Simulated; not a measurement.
# NbGeAu in the AlB2 type: lattice stability ahead of a resistivity run

The plan: relax NbGeAu in the AlB2 type, check its phonons, and, if the lattice is stable, compute its Eliashberg function and ρ(T).

Method: DFT LDA, scalar-relativistic, plane waves, PAW; PAW set soft_1.

The structure was built from a prototype and need not be the compound's stable phase.

### 1. The starting structure

The structure is hexagonal, space group P-6m2 (No. 187). Conventional cell: a = 3.985 Å, b = 3.985 Å, c = 4.184 Å, α = 90.00°, β = 90.00°, γ = 120.00°. Nearest to Nb lie 6 Ge at 3.11 Å and 6 Au at 3.11 Å. Nearest to Ge lie 3 Au at 2.30 Å and 6 Nb at 3.11 Å. Nearest to Au lie 3 Ge at 2.30 Å and 6 Nb at 3.11 Å. Farther neighbours are not listed.

### 2. Relaxation

The structure is brought to rest under this functional.

File input.yaml:

```yaml
crystal:
  lattice:
    - [3.98507, 0.0, 0.0]
    - [-1.99254, 3.45117, 0.0]
    - [0.0, 0.0, 4.18433]
  atoms:
    - { symbol: Nb, position: [0.0, 0.0, 0.0] }
    - { symbol: Ge, position: [0.33333333, 0.66666667, 0.5] }
    - { symbol: Au, position: [0.66666667, 0.33333333, 0.5] }
kpoints:
  mp_grid: { grid: [9, 9, 8] }
hamiltonian:
  xc: lda
  pseudopotentials: { kind: paw, paw: { folder: soft_1 }, xc_functional: pbe }
scf:
  occupations: { method: gaussian, width: 0.1 }
output:
  forces: true
  stress: true
  eigenvalues: true
relax:
  adjacent_minimum: "off"
  f_tol: 0.005
  max_steps: 80
  cell: { stress_tol: 0.05 }
```

On the command line:

```
$ dft run input.yaml --threads 4 --pin off --max-ram 12288MiB --backend cpu --events-out ev --progress --plain --runs-dir out
```

Numbers of over 12 decimals in the logs are rounded to 6 here.

The program printed:

```text
Engine: dft, aarch64-unknown-linux-gnu
Pseudopotentials: kind: paw
Pseudopotential: Nb, paw, valence charge 13, recommended cutoff 420 eV (normal), soft_1/Nb.paw
Pseudopotential: Ge, paw, valence charge 14, recommended cutoff 420 eV (normal), soft_1/Ge.paw
Pseudopotential: Au, paw, valence charge 19, recommended cutoff 420 eV (normal), soft_1/Au.paw
Functional definition: SPW92
  exchange = slater_x
  correlation = pw_c
Crystal: 3 atoms, lattice volume = 57.548 Å³
Basis set: ecut = 420 eV, 1129 PW (Γ)
Bands: 28, of which v1, the nominal top of the filled ones, is band 23 counted from 1 (22 counted from 0)
Symmetry: 12 space group operations
Space group: P-6m2 (ITA 187), of the structure as read, at distance tolerance 3.9e-5 Å
k-points: 60 of 648 (time reversal used)
Non-local potential: Nb, projectors of the file, l = 0: 3, l = 1: 2, l = 2: 2, l = 3: 1
Non-local potential: Ge, projectors of the file, l = 0: 2, l = 1: 2, l = 2: 3, l = 3: 1
Non-local potential: Au, projectors of the file, l = 0: 3, l = 1: 2, l = 2: 2, l = 3: 1
PAW form: soft (Blöchl's): semilocal exchange-correlation on the pseudo side does not see the compensation charge
PAW frozen core: Nb, regenerated for the run's functional, and the local potential with it (the file was generated under x = pbe(κ = 0.804, μ = 0.219515), c = pbe(β = 0.066725))
PAW frozen core: Ge, regenerated for the run's functional, and the local potential with it (the file was generated under x = pbe(κ = 0.804, μ = 0.219515), c = pbe(β = 0.066725))
PAW frozen core: Au, regenerated for the run's functional, and the local potential with it (the file was generated under x = pbe(κ = 0.804, μ = 0.219515), c = pbe(β = 0.066725))
PAW one-centre angular grid: Nb, 590 points (default); XC on 64 Gauss nodes
PAW one-centre angular grid: Ge, 590 points (default); XC on 64 Gauss nodes
PAW one-centre angular grid: Au, 590 points (default); XC on 64 Gauss nodes
Initial density: superposition of atomic densities (chi_scale 0.1, normalization cell, long waves kept (reshape's long-wave potential 0.00 eV rms))
Initial wavefunctions: pseudopotential atomic-orbital guess
Functional: x = slater, c = lda
SCF iter   1: F=—  HF=-21530.258564 eV  |F-HF|=—  |Δ(HF+E_count)|=         —  Δρ=2.04e-1  dr2=4.16e1  ethr=3.10e-3  ⟨swp⟩=5.2  Hψ=6044  notcnv=0
preconditioner: auto → Resta (q_TF=auto, 2.628 Å⁻¹)  ε∞=5.0  [insulator: Δε(μ)=0.141 eV  Ē_g=13.377 eV  σ=0.100 eV  W_gap=0.63  n_scr=20 (ndim 8)  ℏωp=26.8 eV  f_vac=0.000  D(μ)=0.09/eV (n_scr^D=0)  ε∞_Penn≈5.0]
SCF iter   2: F=—  HF=-21525.301397 eV  |F-HF|=—  |Δ(HF+E_count)|=    4.96e0  Δρ=8.98e-2  dr2=9.03e0  ethr=3.10e-3  ⟨swp⟩=3.0  Hψ=3837  notcnv=0  defer=19
preconditioner: auto → Kerker (q_TF=auto, 2.628 Å⁻¹)  [metal: Δε(μ)=0.075 eV  Ē_g=13.296 eV  σ=0.100 eV  W_gap=0.40  n_scr=20 (ndim 8)  ℏωp=26.8 eV  f_vac=0.000  D(μ)=0.25/eV (n_scr^D=0)]
SCF iter   3: F=—  HF=-21523.857203 eV  |F-HF|=—  |Δ(HF+E_count)|=    1.44e0  Δρ=2.38e-2  dr2=8.22e-1  ethr=3.10e-3  ⟨swp⟩=2.5  Hψ=2983  notcnv=0  defer=23
SCF iter   4: F=—  HF=-21523.691985 eV  |F-HF|=—  |Δ(HF+E_count)|=   1.65e-1  Δρ=5.84e-3  dr2=3.26e-2  ethr=1.79e-3  ⟨swp⟩=2.5  Hψ=2778  notcnv=0  defer=25
SCF iter   5: F=—  HF=-21523.678970 eV  |F-HF|=—  |Δ(HF+E_count)|=   1.30e-2  Δρ=2.46e-3  dr2=3.35e-3  ethr=7.09e-5  ⟨swp⟩=2.0  Hψ=2589  notcnv=0  defer=25
SCF iter   6: F=—  HF=-21523.676834 eV  |F-HF|=—  |Δ(HF+E_count)|=   2.14e-3  Δρ=9.53e-4  dr2=1.11e-3  ethr=7.27e-6  ⟨swp⟩=2.0  Hψ=2350  notcnv=0  defer=25
SCF iter   7: F=—  HF=-21523.676450 eV  |F-HF|=—  |Δ(HF+E_count)|=   3.84e-4  Δρ=1.95e-4  dr2=4.43e-5  ethr=2.41e-6  ⟨swp⟩=2.0  Hψ=2552  notcnv=0  defer=25
SCF iter   8: F=—  HF=-21523.676438 eV  |F-HF|=—  |Δ(HF+E_count)|=   1.19e-5  Δρ=4.96e-5  dr2=2.35e-6  ethr=9.63e-8  ⟨swp⟩=2.0  Hψ=2252  notcnv=0  defer=25
SCF iter   9: F=—  HF=-21523.676438 eV  |F-HF|=—  |Δ(HF+E_count)|=   3.81e-7  Δρ=1.44e-5  dr2=2.30e-7  ethr=5.12e-9  ⟨swp⟩=1.8  Hψ=1904  notcnv=0  defer=25
SCF iter  10: F=-21523.676438 eV  HF=-21523.676438 eV  |F-HF|=2.08e-9  |Δ(HF+E_count)|=   3.72e-8  Δρ=1.90e-6  dr2=3.03e-9  ethr=2.17e-10  ⟨swp⟩=6.5  Hψ=6025  notcnv=0
SCF 1 converged in 10 iterations: F = -21523.676438 eV  dr2 = 3.03e-9
  greatest PAW one-centre occupation: 1.001 electrons in one spin orbital (limit 2), on the Au atom at site 2 (counted from 0), in its partial waves of l = 0
relax step   1: F+E_penalty+E_count = -21523.67643761 eV  Δ(F+E_penalty+E_count) = +0.000e0 eV  max|allowed force component| = 1.295e-16 eV/Å  Δτ_max = 0.0000 Å  P = -6.852 GPa  Ω = 57.548 Å³  (10 SCF iters, dr2 threshold 1.00e-7 eV, accepted)
Crystal: 3 atoms, lattice volume = 55.230 Å³
Basis set: ecut = 420 eV, 1081 PW (Γ)
Initial density: handed on by an earlier stage of this run
Initial wavefunctions: those handed on with the density
iter 1 solved again at ethr=9.28e-5 eV; its pass at ethr=3.10e-3 eV (dr2=4.27e-2 eV) is discarded
SCF iter   1: F=—  HF=-21524.106295 eV  |F-HF|=—  |Δ(HF+E_count)|=         —  Δρ=6.80e-3  dr2=4.24e-2  ethr=9.28e-5  ⟨swp⟩=1.0  Hψ=8185  notcnv=0
preconditioner: auto → Resta (q_TF=auto, 2.646 Å⁻¹)  ε∞=4.9  [insulator: Δε(μ)=0.128 eV  Ē_g=13.884 eV  σ=0.100 eV  W_gap=0.61  n_scr=20 (ndim 8)  ℏωp=27.4 eV  f_vac=0.000  D(μ)=0.46/eV (n_scr^D=0)  ε∞_Penn≈4.9]
SCF iter   2: F=—  HF=-21524.098250 eV  |F-HF|=—  |Δ(HF+E_count)|=   8.04e-3  Δρ=3.06e-3  dr2=8.06e-3  ethr=9.22e-5  ⟨swp⟩=1.4  Hψ=1714  notcnv=0
SCF iter   3: F=—  HF=-21524.096253 eV  |F-HF|=—  |Δ(HF+E_count)|=   2.00e-3  Δρ=6.13e-4  dr2=1.93e-4  ethr=1.75e-5  ⟨swp⟩=2.0  Hψ=2206  notcnv=0
SCF iter   4: F=—  HF=-21524.096209 eV  |F-HF|=—  |Δ(HF+E_count)|=   4.47e-5  Δρ=1.12e-4  dr2=6.07e-6  ethr=4.19e-7  ⟨swp⟩=2.0  Hψ=2879  notcnv=0
SCF iter   5: F=—  HF=-21524.096203 eV  |F-HF|=—  |Δ(HF+E_count)|=   5.35e-6  Δρ=4.75e-5  dr2=1.06e-6  ethr=1.32e-8  ⟨swp⟩=2.0  Hψ=2544  notcnv=0
SCF iter   6: F=-21524.096203 eV  HF=-21524.096203 eV  |F-HF|=8.20e-8  |Δ(HF+E_count)|=   5.47e-7  Δρ=1.64e-5  dr2=1.21e-7  ethr=6.52e-10  ⟨swp⟩=5.1  Hψ=6669  notcnv=0
SCF 2 converged in 6 iterations: F = -21524.096203 eV  dr2 = 1.21e-7
relax step   2: F+E_penalty+E_count = -21524.09620268 eV  Δ(F+E_penalty+E_count) = -4.198e-1 eV  max|allowed force component| = 4.934e-17 eV/Å  Δτ_max = 0.0000 Å  P = -4.727 GPa  Ω = 55.230 Å³  energy of the carried Pulay correction = +6.074e-4 eV  (6 SCF iters, dr2 threshold 3.00e-7 eV, accepted)
Crystal: 3 atoms, lattice volume = 53.247 Å³
Basis set: ecut = 420 eV, 1021 PW (Γ)
iter 1 solved again at ethr=9.80e-5 eV; its pass at ethr=3.10e-3 eV (dr2=4.51e-2 eV) is discarded
[...]
relax step   5: F+E_penalty+E_count = -21524.77692618 eV  Δ(F+E_penalty+E_count) = -1.136e-1 eV  max|allowed force component| = 2.282e-16 eV/Å  Δτ_max = 0.0000 Å  P = +0.792 GPa  Ω = 50.049 Å³  energy of the carried Pulay correction = +2.013e-3 eV  (7 SCF iters, dr2 threshold 3.00e-7 eV, accepted)
relax step   6: F+E_penalty+E_count = -21524.80965547 eV  Δ(F+E_penalty+E_count) = -3.273e-2 eV  max|allowed force component| = 6.168e-17 eV/Å  Δτ_max = 0.0000 Å  P = +0.022 GPa  Ω = 49.725 Å³  energy of the carried Pulay correction = +2.076e-3 eV  (7 SCF iters, dr2 threshold 3.00e-7 eV, accepted)
relax step   7: F+E_penalty+E_count = -21524.92957221 eV  Δ(F+E_penalty+E_count) = -1.199e-1 eV  max|allowed force component| = 1.049e-16 eV/Å  Δτ_max = 0.0000 Å  P = +2.785 GPa  Ω = 48.268 Å³  energy of the carried Pulay correction = +2.491e-3 eV  (7 SCF iters, dr2 threshold 3.00e-7 eV, accepted)
relax step   8: F+E_penalty+E_count = -21525.03106486 eV  Δ(F+E_penalty+E_count) = -1.015e-1 eV  max|allowed force component| = 1.264e-16 eV/Å  Δτ_max = 0.0000 Å  P = +4.588 GPa  Ω = 47.381 Å³  energy of the carried Pulay correction = +2.715e-3 eV  (6 SCF iters, dr2 threshold 3.00e-7 eV, accepted)
relax step   9: F+E_penalty+E_count = -21524.92407149 eV  Δ(F+E_penalty+E_count) = +1.070e-1 eV  max|allowed force component| = 5.551e-17 eV/Å  Δτ_max = 0.0000 Å  P = -10.879 GPa  Ω = 51.838 Å³  energy of the carried Pulay correction = +1.215e-3 eV  (6 SCF iters, dr2 threshold 3.00e-7 eV, rejected (line search))
relax step  10: F+E_penalty+E_count = -21525.04726664 eV  Δ(F+E_penalty+E_count) = -1.620e-2 eV  max|allowed force component| = 3.701e-17 eV/Å  Δτ_max = 0.0000 Å  P = -0.476 GPa  Ω = 48.613 Å³  energy of the carried Pulay correction = +2.283e-3 eV  (9 SCF iters, accepted)
relax step  11: F+E_penalty+E_count = -21525.04749109 eV  Δ(F+E_penalty+E_count) = -2.245e-4 eV  max|allowed force component| = 8.327e-17 eV/Å  Δτ_max = 0.0000 Å  P = -0.011 GPa  Ω = 48.493 Å³  energy of the carried Pulay correction = +2.324e-3 eV  (6 SCF iters, dr2 threshold 3.00e-7 eV, accepted)
relax step  12: F+E_penalty+E_count = -21525.05220724 eV  Δ(F+E_penalty+E_count) = -4.716e-3 eV  max|allowed force component| = 1.141e-16 eV/Å  Δτ_max = 0.0000 Å  P = +0.130 GPa  Ω = 48.493 Å³  stress off target by 2.13e-1 GPa  SCF on the basis re-selected at this cell (its energy is not comparable with the rows above)  (6 SCF iters)
relax step  13: F+E_penalty+E_count = -21525.05225995 eV  Δ(F+E_penalty+E_count) = -5.271e-5 eV  max|allowed force component| = 5.435e-17 eV/Å  Δτ_max = 0.0000 Å  P = +0.011 GPa  Ω = 48.525 Å³  energy of the carried Pulay correction = -1.114e-5 eV  (6 SCF iters, dr2 threshold 1.14e-7 eV, accepted)
iter 1 solved again at ethr=1.28e-8 eV; its pass at ethr=3.10e-3 eV (dr2=5.91e-6 eV) is discarded
SCF iter   1: F=—  HF=-21525.052274 eV  |F-HF|=—  |Δ(HF+E_count)|=         —  Δρ=2.39e-6  dr2=4.20e-10  ethr=1.28e-8  ⟨swp⟩=3.4  Hψ=10801  notcnv=0
preconditioner: auto → none  [metal: Δε(μ)=0.026 eV  Ē_g=17.522 eV  σ=0.100 eV  W_gap=0.14  n_scr=8 (ndim 8)  ℏωp=32.0 eV  f_vac=0.000  D(μ)=2.70/eV (n_scr^D=26)]
SCF iter   2: F=—  HF=-21525.052270 eV  |F-HF|=—  |Δ(HF+E_count)|=   3.97e-6  Δρ=1.16e-6  dr2=9.85e-11  ethr=1.00e-12  ⟨swp⟩=3.0  Hψ=3835  notcnv=0
iter 3 did not close the SCF: its close was put off for the readings that it lacked (scf_convergence_deferred on its scf_iter line)
SCF iter   3: F=-21525.052270 eV  HF=-21525.052270 eV  |F-HF|=3.64e-12  |Δ(HF+E_count)|=  6.91e-11  Δρ=2.94e-7  dr2=1.33e-11  ethr=1.00e-12  ⟨swp⟩=1.0  Hψ=1680  notcnv=0
iter 4 did not close the SCF: its close was put off for the readings that it lacked (scf_convergence_deferred on its scf_iter line)
SCF iter   4: F=-21525.052270 eV  HF=-21525.052270 eV  |F-HF|=7.28e-12  |Δ(HF+E_count)|=    0.00e0  Δρ=5.97e-8  dr2=5.83e-13  ethr=1.00e-12  ⟨swp⟩=1.0  Hψ=1680  notcnv=0
iter 5 did not close the SCF: its close was put off for the readings that it lacked (scf_convergence_deferred on its scf_iter line)
SCF iter   5: F=-21525.052270 eV  HF=-21525.052270 eV  |F-HF|=0.00e0  |Δ(HF+E_count)|=    0.00e0  Δρ=1.39e-8  dr2=3.12e-14  ethr=1.00e-12  ⟨swp⟩=1.0  Hψ=1680  notcnv=0
iter 6 did not close the SCF: its close was put off for the readings that it lacked (scf_convergence_deferred on its scf_iter line)
SCF iter   6: F=-21525.052270 eV  HF=-21525.052270 eV  |F-HF|=0.00e0  |Δ(HF+E_count)|=    0.00e0  Δρ=4.41e-9  dr2=5.26e-15  ethr=1.00e-12  ⟨swp⟩=1.0  Hψ=1680  notcnv=0
SCF iter   7: F=-21525.052270 eV  HF=-21525.052270 eV  |F-HF|=7.28e-12  |Δ(HF+E_count)|=  3.64e-12  Δρ=5.78e-10  dr2=7.41e-17  ethr=1.00e-12  ⟨swp⟩=2.0  Hψ=4682  notcnv=0
SCF 14 converged in 7 iterations: F = -21525.052270 eV  dr2 = 7.41e-17
relax step  14: F+E_penalty+E_count = -21525.05227025 eV  Δ(F+E_penalty+E_count) = -1.031e-5 eV  max|allowed force component| = 5.551e-17 eV/Å  Δτ_max = 0.0000 Å  P = +0.011 GPa  Ω = 48.525 Å³  stress off target by 1.28e-2 GPa  SCF on the basis re-selected at this cell (its energy is not comparable with the rows above)  (7 SCF iters)
basis re-selected at this cell: Δ(F+E_penalty+E_count) = -1.031e-5 eV, ΔP = -0.000 GPa vs the last step (what re-selecting the basis moved, of the pressure what is left beyond the Pulay correction that the steps carried, after the strain that the cell walked since its last selection, with what the two solves' SCF thresholds leave and, on support functions, any second-order correction that the steps lacked; it is no m [...]
SCF converged after 7 iterations
Free energy (F): -21525.052270 eV
Harris-Foulkes:  -21525.052270 eV  (|F-HF|=7.28e-12)
Internal energy: -21525.038756 eV  (E = F + TS)
E sigma→0 (E₀):  -21525.045513 eV
Entropy (-TS):   -0.013514 eV (-4.505 meV/atom)
Fermi energy:    19.048981 eV
--- Per-component energies (eV) ---
  E_band       = -342.402689
  E_kinetic    = 1046.883310
  E_local      = -4196.799534  (includes V_loc(G=0)·N_el)
  E_nonlocal   = 425.193844
  E_hartree    = 1865.356082
  E_xc         = -452.733717
  E_vxc        = -530.596340  (∫ρ·V_xc dr)
  E_paw        = -14355.976434  (= ΣΔE_a)
  E_vpaw       = -817.797723  (= ΣTr[D̂ρ^β])
  E_aug_tail   = 0.001591  (compensation charges beyond the density's cutoff)
  E_ewald      = -5859.820665
  E_core_change = 2.856766  (= ΣΔE_core)
  E_smearing   = -0.013514  (= −TS)
  E_closure    = -0.000000  (closes the sum)
  Σ components = -21525.052270   (vs F -21525.052270, Δ=0.00e0)
--- Forces (eV/Å), atoms counted from 1 ---
  atom   1  Nb    -0.00000000    -0.00000000     0.00000000
  atom   2  Ge     0.00000000    -0.00000000     0.00000000
  atom   3  Au    -0.00000000    -0.00000000     0.00000000
  max |Σ_I F_I| component: 1.67e-16 eV/Å
--- Stress (GPa, compression-positive) ---
        0.012840       0.000000       0.000000
        0.000000       0.012840      -0.000000
        0.000000      -0.000000       0.006006
  P = ⅓ Tr σ = 0.0106 GPa (0.106 kbar)
--- Band table (eV; the first three rows and the last of 60) ---
  k-point 0: bands = [... 19 lower, 15.8170, 15.8170, 15.9729, 18.2533, 21.0965, 21.0965, 22.3316, 22.3316, ... 1 higher]
  k-point 1: bands = [... 19 lower, 16.3170, 16.3170, 16.4846, 18.4693, 20.0774, 20.0774, 22.2133, 23.4819, ... 1 higher]
  k-point 2: bands = [... 19 lower, 17.2548, 17.2548, 17.4276, 18.6722, 19.0062, 19.0062, 20.4674, 23.3075, ... 1 higher]
  k-point 59: bands = [... 19 lower, 15.3477, 16.9614, 17.0750, 17.4057, 20.0607, 20.7644, 20.8625, 21.3088, ... 1 higher]
--- Relaxed structure (12 steps of the walk, 11 accepted, 2 SCFs on fresh bases) ---
  F+E_penalty+E_count = -21525.05227025 eV   max|allowed force component| = 5.551e-17 eV/Å   (the final SCF, on the basis selected at the relaxed cell)
  cell:  # Å, volume = 48.5249 Å³
    - [4.435602, 3.213113535645986e-6, 0.0]
    - [-2.217804, 3.841342, 0.0]
    - [0.0, 0.0, 2.847928]
  atoms:
    - { symbol: Nb, position: [0, 0, 0.0] }
    - { symbol: Ge, position: [0.333333, 0.666667, 0.5] }
    - { symbol: Au, position: [0.666667, 0.333333, 0.5] }
```

Wall time 34 s (4 threads of Arm Neoverse V2, shared host); peak memory 0.46 GiB.

The steps of the relaxation:

```
step  energy less that of the first step (eV)  largest force component (eV/Å)  pressure (GPa)  volume (Å³)
   1                                   0.0000                          0.0000           -6.85        57.55
   2                                  -0.4198                          0.0000           -4.73        55.23
   3                                  -0.7573                          0.0000           -2.79        53.25
   4                                  -0.9869                          0.0000           -0.47        51.41
   5                                  -1.1005                          0.0000            0.79        50.05
   6                                  -1.1332                          0.0000            0.02        49.73
   7                                  -1.2531                          0.0000            2.78        48.27
   8                                  -1.3546                          0.0000            4.59        47.38
   9                                  -1.2476                          0.0000          -10.88        51.84
  10                                  -1.3708                          0.0000           -0.48        48.61
  11                                  -1.3711                          0.0000           -0.01        48.49
 12*                                  -1.3758                          0.0000            0.13        48.49
  13                                  -1.3758                          0.0000            0.01        48.52
 14*                                  -1.3758                          0.0000            0.01        48.52
```

Relaxation steps marked * repeat the geometry before them on a plane-wave basis chosen anew for their cell, so energy and pressure can jump there. Relaxation step 9 was tried and not accepted.

Forces are held to the 12 operations that the run works with; a distortion that breaks them can't arise in this run.

```
     cell as run  before  after   change
           a (Å)   3.985  4.436  +11.3 %
           b (Å)   3.985  4.436  +11.3 %
           c (Å)   4.184  2.848  -31.9 %
volume (Å³/atom)   19.18  16.17  -15.7 %
```

The relaxed structure:

```
Nb Ge Au
1.0
     4.43560    0.00000    0.00000
    -2.21780    3.84134    0.00000
     0.00000    0.00000    2.84793
Nb Ge Au
1 1 1
Direct
  0.00000 0.00000 0.00000
  0.33333 0.66667 0.50000
  0.66667 0.33333 0.50000
```

Numbers from this step:

| Quantity | Value |
| --- | --- |
| pressure | 0.01056 GPa |
| volume per atom | 16.17 Å³/atom |
| metallic on mesh | yes |
| gap on the k-mesh | 0 eV |

The largest force is now zero by symmetry and the largest stress component 0.013 GPa.

### 3. Relaxation

The cell moved far, so the relaxation is started again from the new cell to confirm it.

input.yaml, the sections that differ from step 2:

```yaml
crystal:
  lattice:
    - [4.4356016089, 3.2131e-06, 0.0]
    - [-2.2178035871, 3.8413420678, 0.0]
    - [0.0, 0.0, 2.8479278873]
  atoms:
    - { symbol: Nb, position: [0.0, 0.0, 0.0] }
    - { symbol: Ge, position: [0.3333333333, 0.6666666667, 0.5] }
    - { symbol: Au, position: [0.6666666667, 0.3333333333, 0.5] }
kpoints:
  mp_grid: { grid: [9, 9, 10] }
# hamiltonian, scf, output, relax: as in step 2
```

The program printed:

```text
[the first part of the log is left out]
  E_paw        = -14355.986825  (= ΣΔE_a)
  E_vpaw       = -817.819034  (= ΣTr[D̂ρ^β])
  E_aug_tail   = 0.001591  (compensation charges beyond the density's cutoff)
  E_ewald      = -5862.882721
  E_core_change = 2.856766  (= ΣΔE_core)
  E_smearing   = -0.009789  (= −TS)
  E_closure    = 0.000000  (closes the sum)
  Σ components = -21525.081647   (vs F -21525.081647, Δ=0.00e0)
[...]
--- Stress (GPa, compression-positive) ---
       -0.001963       0.000000       0.000000
        0.000000      -0.001963      -0.000000
        0.000000      -0.000000       0.024873
  P = ⅓ Tr σ = 0.0070 GPa (0.070 kbar)
--- Band table (eV; the first three rows and the last of 72) ---
[...]
--- Relaxed structure (4 steps of the walk, 3 accepted, 1 SCFs on fresh bases) ---
[...]
cell:  # Å, volume = 48.4457 Å³
    - [4.431822, 3.2103756795093105e-6, 0.0]
    - [-2.215914, 3.838069, 0.0]
    - [0.0, 0.0, 2.848134]
  atoms:
    - { symbol: Nb, position: [0, 0, 0.0] }
    - { symbol: Ge, position: [0.333333, 0.666667, 0.5] }
    - { symbol: Au, position: [0.666667, 0.333333, 0.5] }
```

Wall time 12 s (4 threads); peak memory 0.45 GiB.

Little changed from the start: no atom moved by 0.005 Å and no cell edge by 0.1 %.

Numbers from this step:

```
pressure        : 0.006982 GPa
volume per atom : 16.15 Å³/atom
```

The largest force is now zero by symmetry and the largest stress component 0.025 GPa.

(Continued in part 2 of 3.)

[Logs are printed without paths, hosts, clocks, repeated set-up lines and the standing remarks that a program may print on its own settings, such as how far it seeks lower states.]

[Hosts, paths, dates, database ids (printed as entryN), source tags and the programs' standing remarks are cut or masked in the printed files.]
